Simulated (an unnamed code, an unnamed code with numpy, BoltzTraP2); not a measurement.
# Band extrema and thermoelectric coefficients of CsAgH2 (invented, alpha-NaFeO2 type), part 2 of 3

Wanted: the gap, valleys, effective masses and constant-relaxation-time transport of CsAgH2 (invented, alpha-NaFeO2 type).

unnamed code; DFT PBEsol, scalar-relativistic, plane waves, PAW.

So far, gap on the ground-state mesh (eV): step 2 (a first look on a coarse mesh) 0.856; step 3 (rough relaxation) 0.324; step 4 (relaxation) 0.278; step 5 (tighter thresholds) 0.276; step 9 (effective masses) 0.276.

## Step 10: Transport from the interpolated bands

The bands are interpolated by star functions and summed on a fine mesh. With rigid bands and one relaxation time τ, the Seebeck coefficient is free of τ and the conductivities scale with it.

This step: DFT PBEsol, scalar-relativistic, plane waves, PAW (unnamed code with numpy post-processing).

Numbers from this step:

| Property | Result |
| --- | --- |
| hole density-of-states mass at 300 K | 2.81 m_e, all valleys |
| electron density-of-states mass at 300 K | 2.11 m_e, all valleys; rough where light |
| gap used | 0.2659 eV |

Rigid bands, constant relaxation time; rows that the mesh does not resolve are left out; y agrees with x. Transport, by row, the first 40 of 48 rows:

```
T (K)  doping (cm^-3, + holes)  mu - E_VBM (eV)  S x (uV/K)  S z (uV/K)  sigma/tau x (1/(Ω m s))  sigma/tau z (1/(Ω m s))  kappa_e/tau x (W/(m K s))  kappa_e/tau z (W/(m K s))  S² sigma/tau x (W/(m K² s))  S² sigma/tau z (W/(m K² s))  R_H, B along z (cm³/C)  Lorenz number (1e-8 V²/K²)  conductivity mass (m_e)  minority/majority carriers  mean S with tau ~ 1/DOS (uV/K)
  300                 -1.00e21           0.4263       -56.3         -24                  7.60e19                  1.31e19                    4.98e14                    8.27e13                      2.41e11                       7.55e9                -0.00516                        2.18                    0.512                     8.10e-9                           -48.5
  300                 -3.00e20           0.3299      -131.4       -94.2                  2.36e19                  6.50e18                    1.36e14                    3.11e13                      4.07e11                      5.77e10                 -0.0173                        1.88                    0.473                     1.10e-6                          -103.9
  300                 -1.00e20           0.2828      -212.9      -178.2                  7.92e18                  2.58e18                    4.42e13                    1.10e13                      3.59e11                      8.18e10                 -0.0515                         1.8                    0.459                     2.10e-5                          -168.2
  300                 -3.00e19           0.2447        -310      -276.4                  2.39e18                  8.23e17                    1.35e13                    3.68e12                      2.29e11                      6.29e10                  -0.171                        1.83                    0.453                     3.00e-4                          -257.5
  300                 -1.00e19           0.2143      -399.1      -360.7                  8.00e17                  2.82e17                    5.56e12                    2.19e12                      1.27e11                      3.67e10                  -0.508                        2.36                     0.45                       0.003                          -344.3
  300                 -3.00e18           0.1832      -464.2      -374.8                  2.54e17                  9.40e16                    5.18e12                    3.63e12                      5.48e10                      1.32e10                   -1.52                        7.75                        -                       0.032                          -410.7
  300                 -1.00e18           0.1595      -371.3      -119.2                  1.18e17                  5.26e16                    8.85e12                    6.08e12                      1.63e10                       7.48e8                   -2.47                        27.4                        -                         0.2                            -329
  300                 -1.00e17           0.1408       -58.3       263.5                  8.73e16                  5.32e16                    1.16e13                    6.06e12                       2.97e8                       3.70e9                  -0.975                        42.8                        -                        0.84                           -43.2
  300                  1.00e17           0.1362        43.7         342                  8.70e16                  5.75e16                    1.16e13                    5.66e12                       1.66e8                       6.73e9                  -0.233                        41.6                        -                        0.84                            49.8
  300                  1.00e18           0.1175       366.8       506.5                  1.15e17                  9.57e16                    9.03e12                    3.76e12                      1.55e10                      2.46e10                    1.67                        22.3                        -                         0.2                           341.9
  300                  3.00e18           0.0938       469.7       505.7                  2.46e17                  2.23e17                    5.26e12                    2.68e12                      5.42e10                      5.71e10                    1.19                        6.15                        -                       0.032                           429.7
  300                  1.00e19           0.0629       406.9       419.6                  7.72e17                  7.15e17                    5.44e12                    4.63e12                      1.28e11                      1.26e11                   0.404                        2.29                    0.375                       0.003                           363.9
  300                  3.00e19           0.0328       317.6         328                  2.30e18                  2.14e18                    1.31e13                    1.28e13                      2.32e11                      2.30e11                   0.135                        1.93                    0.377                     3.10e-4                           274.5
  300                  1.00e20          -0.0044       219.7       229.9                  7.56e18                  7.16e18                    4.33e13                    4.36e13                      3.65e11                      3.78e11                  0.0393                        1.95                    0.379                     2.20e-5                           177.3
  300                  3.00e20          -0.0494       140.1       150.2                  2.20e19                  2.16e19                    1.34e14                    1.38e14                      4.32e11                      4.88e11                   0.012                        2.06                    0.386                     1.30e-6                            99.7
  300                  1.00e21          -0.1284        74.1        81.8                  6.77e19                  7.29e19                    4.38e14                    4.76e14                      3.71e11                      4.88e11                 0.00271                        2.17                    0.406                     1.80e-8                            48.1
  600                 -1.00e21           0.4196      -101.2       -54.6                  7.49e19                  1.17e19                    8.71e14                    1.22e14                      7.68e11                      3.49e10                -0.00515                        1.92                    0.523                     9.70e-5                           -88.6
  600                 -3.00e20           0.3024      -191.2      -135.2                  2.32e19                  5.12e18                    2.68e14                    6.81e13                      8.48e11                      9.35e10                 -0.0171                        1.96                    0.494                      0.0031                          -167.3
  600                 -1.00e20           0.2325      -255.6      -137.9                  8.27e18                  2.20e18                    1.93e14                    1.11e14                      5.40e11                      4.19e10                  -0.046                        4.42                        -                       0.035                          -225.6
  600                 -3.00e19           0.1787      -202.7        81.2                  3.82e18                  1.50e18                    2.95e14                    1.67e14                      1.57e11                       9.93e9                  -0.074                        13.8                        -                        0.25                          -180.4
  600                 -1.00e19            0.155       -93.3       216.9                  3.12e18                  1.64e18                    3.50e14                    1.60e14                      2.72e10                      7.74e10                 -0.0558                        18.1                        -                        0.61                           -84.4
  600                 -3.00e18           0.1459         -38       257.9                  3.02e18                  1.78e18                    3.60e14                    1.51e14                       4.36e9                      1.18e11                 -0.0407                        18.6                        -                        0.86                             -36
  600                 -1.00e18           0.1433       -21.3       268.2                  3.00e18                  1.83e18                    3.62e14                    1.48e14                       1.36e9                      1.31e11                 -0.0358                        18.5                        -                        0.95                           -21.4
  600                 -1.00e17           0.1422       -13.7       272.5                  3.00e18                  1.85e18                    3.62e14                    1.47e14                       5.64e8                      1.37e11                 -0.0335                        18.5                        -                           1                           -14.8
  600                  1.00e17           0.1419         -12       273.5                  3.00e18                  1.86e18                    3.62e14                    1.47e14                       4.34e8                      1.39e11                  -0.033                        18.5                        -                           1                           -13.3
  600                  1.00e18           0.1407        -4.4       277.7                  3.00e18                  1.88e18                    3.63e14                    1.45e14                     58600000                      1.45e11                 -0.0307                        18.4                        -                        0.95                            -6.7
  600                  3.00e18           0.1381        12.5       286.4                  3.00e18                  1.94e18                    3.63e14                    1.42e14                       4.67e8                      1.59e11                 -0.0255                        18.2                        -                        0.86                             8.1
  600                  1.00e19           0.1291        69.9       310.9                  3.05e18                  2.17e18                    3.57e14                    1.32e14                      1.49e10                      2.09e11                -0.00769                        17.1                        -                        0.61                            58.1
  600                  3.00e19           0.1056         192       339.3                  3.60e18                  3.07e18                    3.11e14                    1.09e14                      1.33e11                      3.54e11                  0.0259                        11.9                        -                        0.25                           163.7
  600                  1.00e20            0.053       268.4       305.5                  7.48e18                  7.48e18                    2.02e14                    1.09e14                      5.39e11                      6.98e11                  0.0271                        3.81                        -                       0.036                           225.8
  600                  3.00e20          -0.0131       211.9       225.6                  2.05e19                  2.15e19                    2.51e14                    2.36e14                      9.22e11                      1.09e12                  0.0101                        1.97                    0.407                      0.0035                           170.2
  600                  1.00e21           -0.111       126.5       134.8                  6.37e19                  7.03e19                    6.98e14                    7.51e14                      1.02e12                      1.28e12                 0.00261                        1.81                    0.428                     1.60e-4                            95.9
  900                 -1.00e21           0.4049      -132.6       -68.3                  7.42e19                  1.06e19                    1.34e15                    2.54e14                      1.30e12                      4.93e10                -0.00508                        2.05                    0.534                      0.0032                          -114.8
  900                 -3.00e20           0.2672      -192.7       -18.6                  2.52e19                  5.62e18                    9.12e14                    4.74e14                      9.36e11                       1.94e9                 -0.0143                        4.55                        -                       0.059                          -172.8
  900                 -1.00e20           0.1954      -142.1       158.4                  1.41e19                  5.36e18                    1.27e15                    5.73e14                      2.85e11                      1.35e11                 -0.0189                        10.3                        -                        0.32                          -133.6
  900                 -3.00e19           0.1629       -63.1       232.3                  1.21e19                  6.33e18                    1.44e15                    5.26e14                      4.83e10                      3.42e11                 -0.0145                        12.3                        -                         0.7                           -67.7
  900                 -1.00e19           0.1532       -33.5       247.9                  1.19e19                  6.79e18                    1.46e15                    5.05e14                      1.33e10                      4.17e11                 -0.0121                        12.5                        -                        0.89                           -42.7
  900                 -3.00e18           0.1497       -22.7       252.6                  1.18e19                  6.97e18                    1.47e15                    4.97e14                       6.08e9                      4.45e11                 -0.0112                        12.5                        -                        0.97                           -33.5
  900                 -1.00e18           0.1488       -19.6       253.9                  1.18e19                  7.03e18                    1.47e15                    4.95e14                       4.53e9                      4.53e11                 -0.0109                        12.5                        -                        0.99                           -30.9
  900                 -1.00e17           0.1483       -18.2       254.5                  1.18e19                  7.05e18                    1.47e15                    4.94e14                       3.91e9                      4.57e11                 -0.0108                        12.5                        -                           1                           -29.7
```

Mean of the diagonal. The Seebeck coefficient by p-type doping:

```
p-type doping (cm^-3)  300 K (μV/K)  600 K (μV/K)  900 K (μV/K)
               1.0e17           143          83.1          72.9
               1.0e18           413          89.6          74.1
               3.0e18           482           104          76.5
               1.0e19           411           150          85.1
               3.0e19           321           241           109
               1.0e20           223           281           174
               3.0e20           143           216           217
               1.0e21          76.7           129           159
```

Table of density of states by energy, zero at the valence-band maximum; read off at these points:

```
energy (eV)  density of states (states/eV/cell)
      -1.50                               0.535
      -1.40                                0.55
      -1.30                               0.535
      -1.20                               0.585
      -1.10                               0.984
      -1.00                                1.67
      -0.90                                2.61
      -0.88                                3.11
      -0.80                                2.71
      -0.70                                1.81
      -0.60                                1.43
      -0.50                                1.24
      -0.40                                1.12
      -0.30                                1.10
      -0.20                               0.999
      -0.10                               0.647
       0.00                               0.097
       0.10                                   0
       0.20                                   0
       0.30                               0.262
       0.40                               0.528
       0.50                               0.589
       0.60                               0.583
       0.70                               0.625
       0.80                               0.823
       0.90                               0.905
       1.00                                0.95
       1.10                                1.05
       1.20                                1.17
       1.30                                1.30
       1.40                                1.47
       1.44                                1.49
       1.50                                1.33
       1.60                                1.32
       1.70                                1.44
```

The hot, lightly doped rows show conduction by both carriers. Its onset is set by the gap, which a semilocal level does not get right.

Settings: bands on 18×18×18 points, 3235 star functions (5 a point), sums on 120×120×120; no shift of the gap.

The thermal density-of-states mass of electrons, 2.1 mₑ, differs from 0.82 mₑ from the curvature and the valley count: further valleys within a few kT add their states.

Measured cost of this study's runs, whether or not they are used above (unnamed code, PBEsol, CsAgH2, 4 atoms, cutoff 420 eV), all on 2 threads of Intel Xeon Platinum 8488C (Sapphire Rapids), shared host:

| run | k-mesh | dense mesh | runs | wall time |
| --- | --- | --- | --- | --- |
| SCF | 6×6×6 | – | 1 | 1.2 s |
| cell relaxation | 6×6×6 | – | 1 | 9.6 s |
| cell relaxation | 12×12×12 | – | 2 | 9.8 to 16 s each |
| SCF, dense-mesh levels and bands, from a saved state | 12×12×12 | 18×18×18 | 1 | 14 s |
| SCF and states at listed k-points, from a saved state | 12×12×12 | – | 3 | 5.7 to 9.1 s each |

(Part 2 of 3 ends here.)

[Launcher and loader lines and one remark on files are left out of these logs.]

[Logs are printed without paths, hosts, clocks, repeated set-up lines and the standing remarks that a program may print on its own settings, such as how far it seeks lower states.]

[Hosts, paths, dates, database ids (printed as entryN), source tags and the programs' standing remarks are cut or masked in the printed files.]
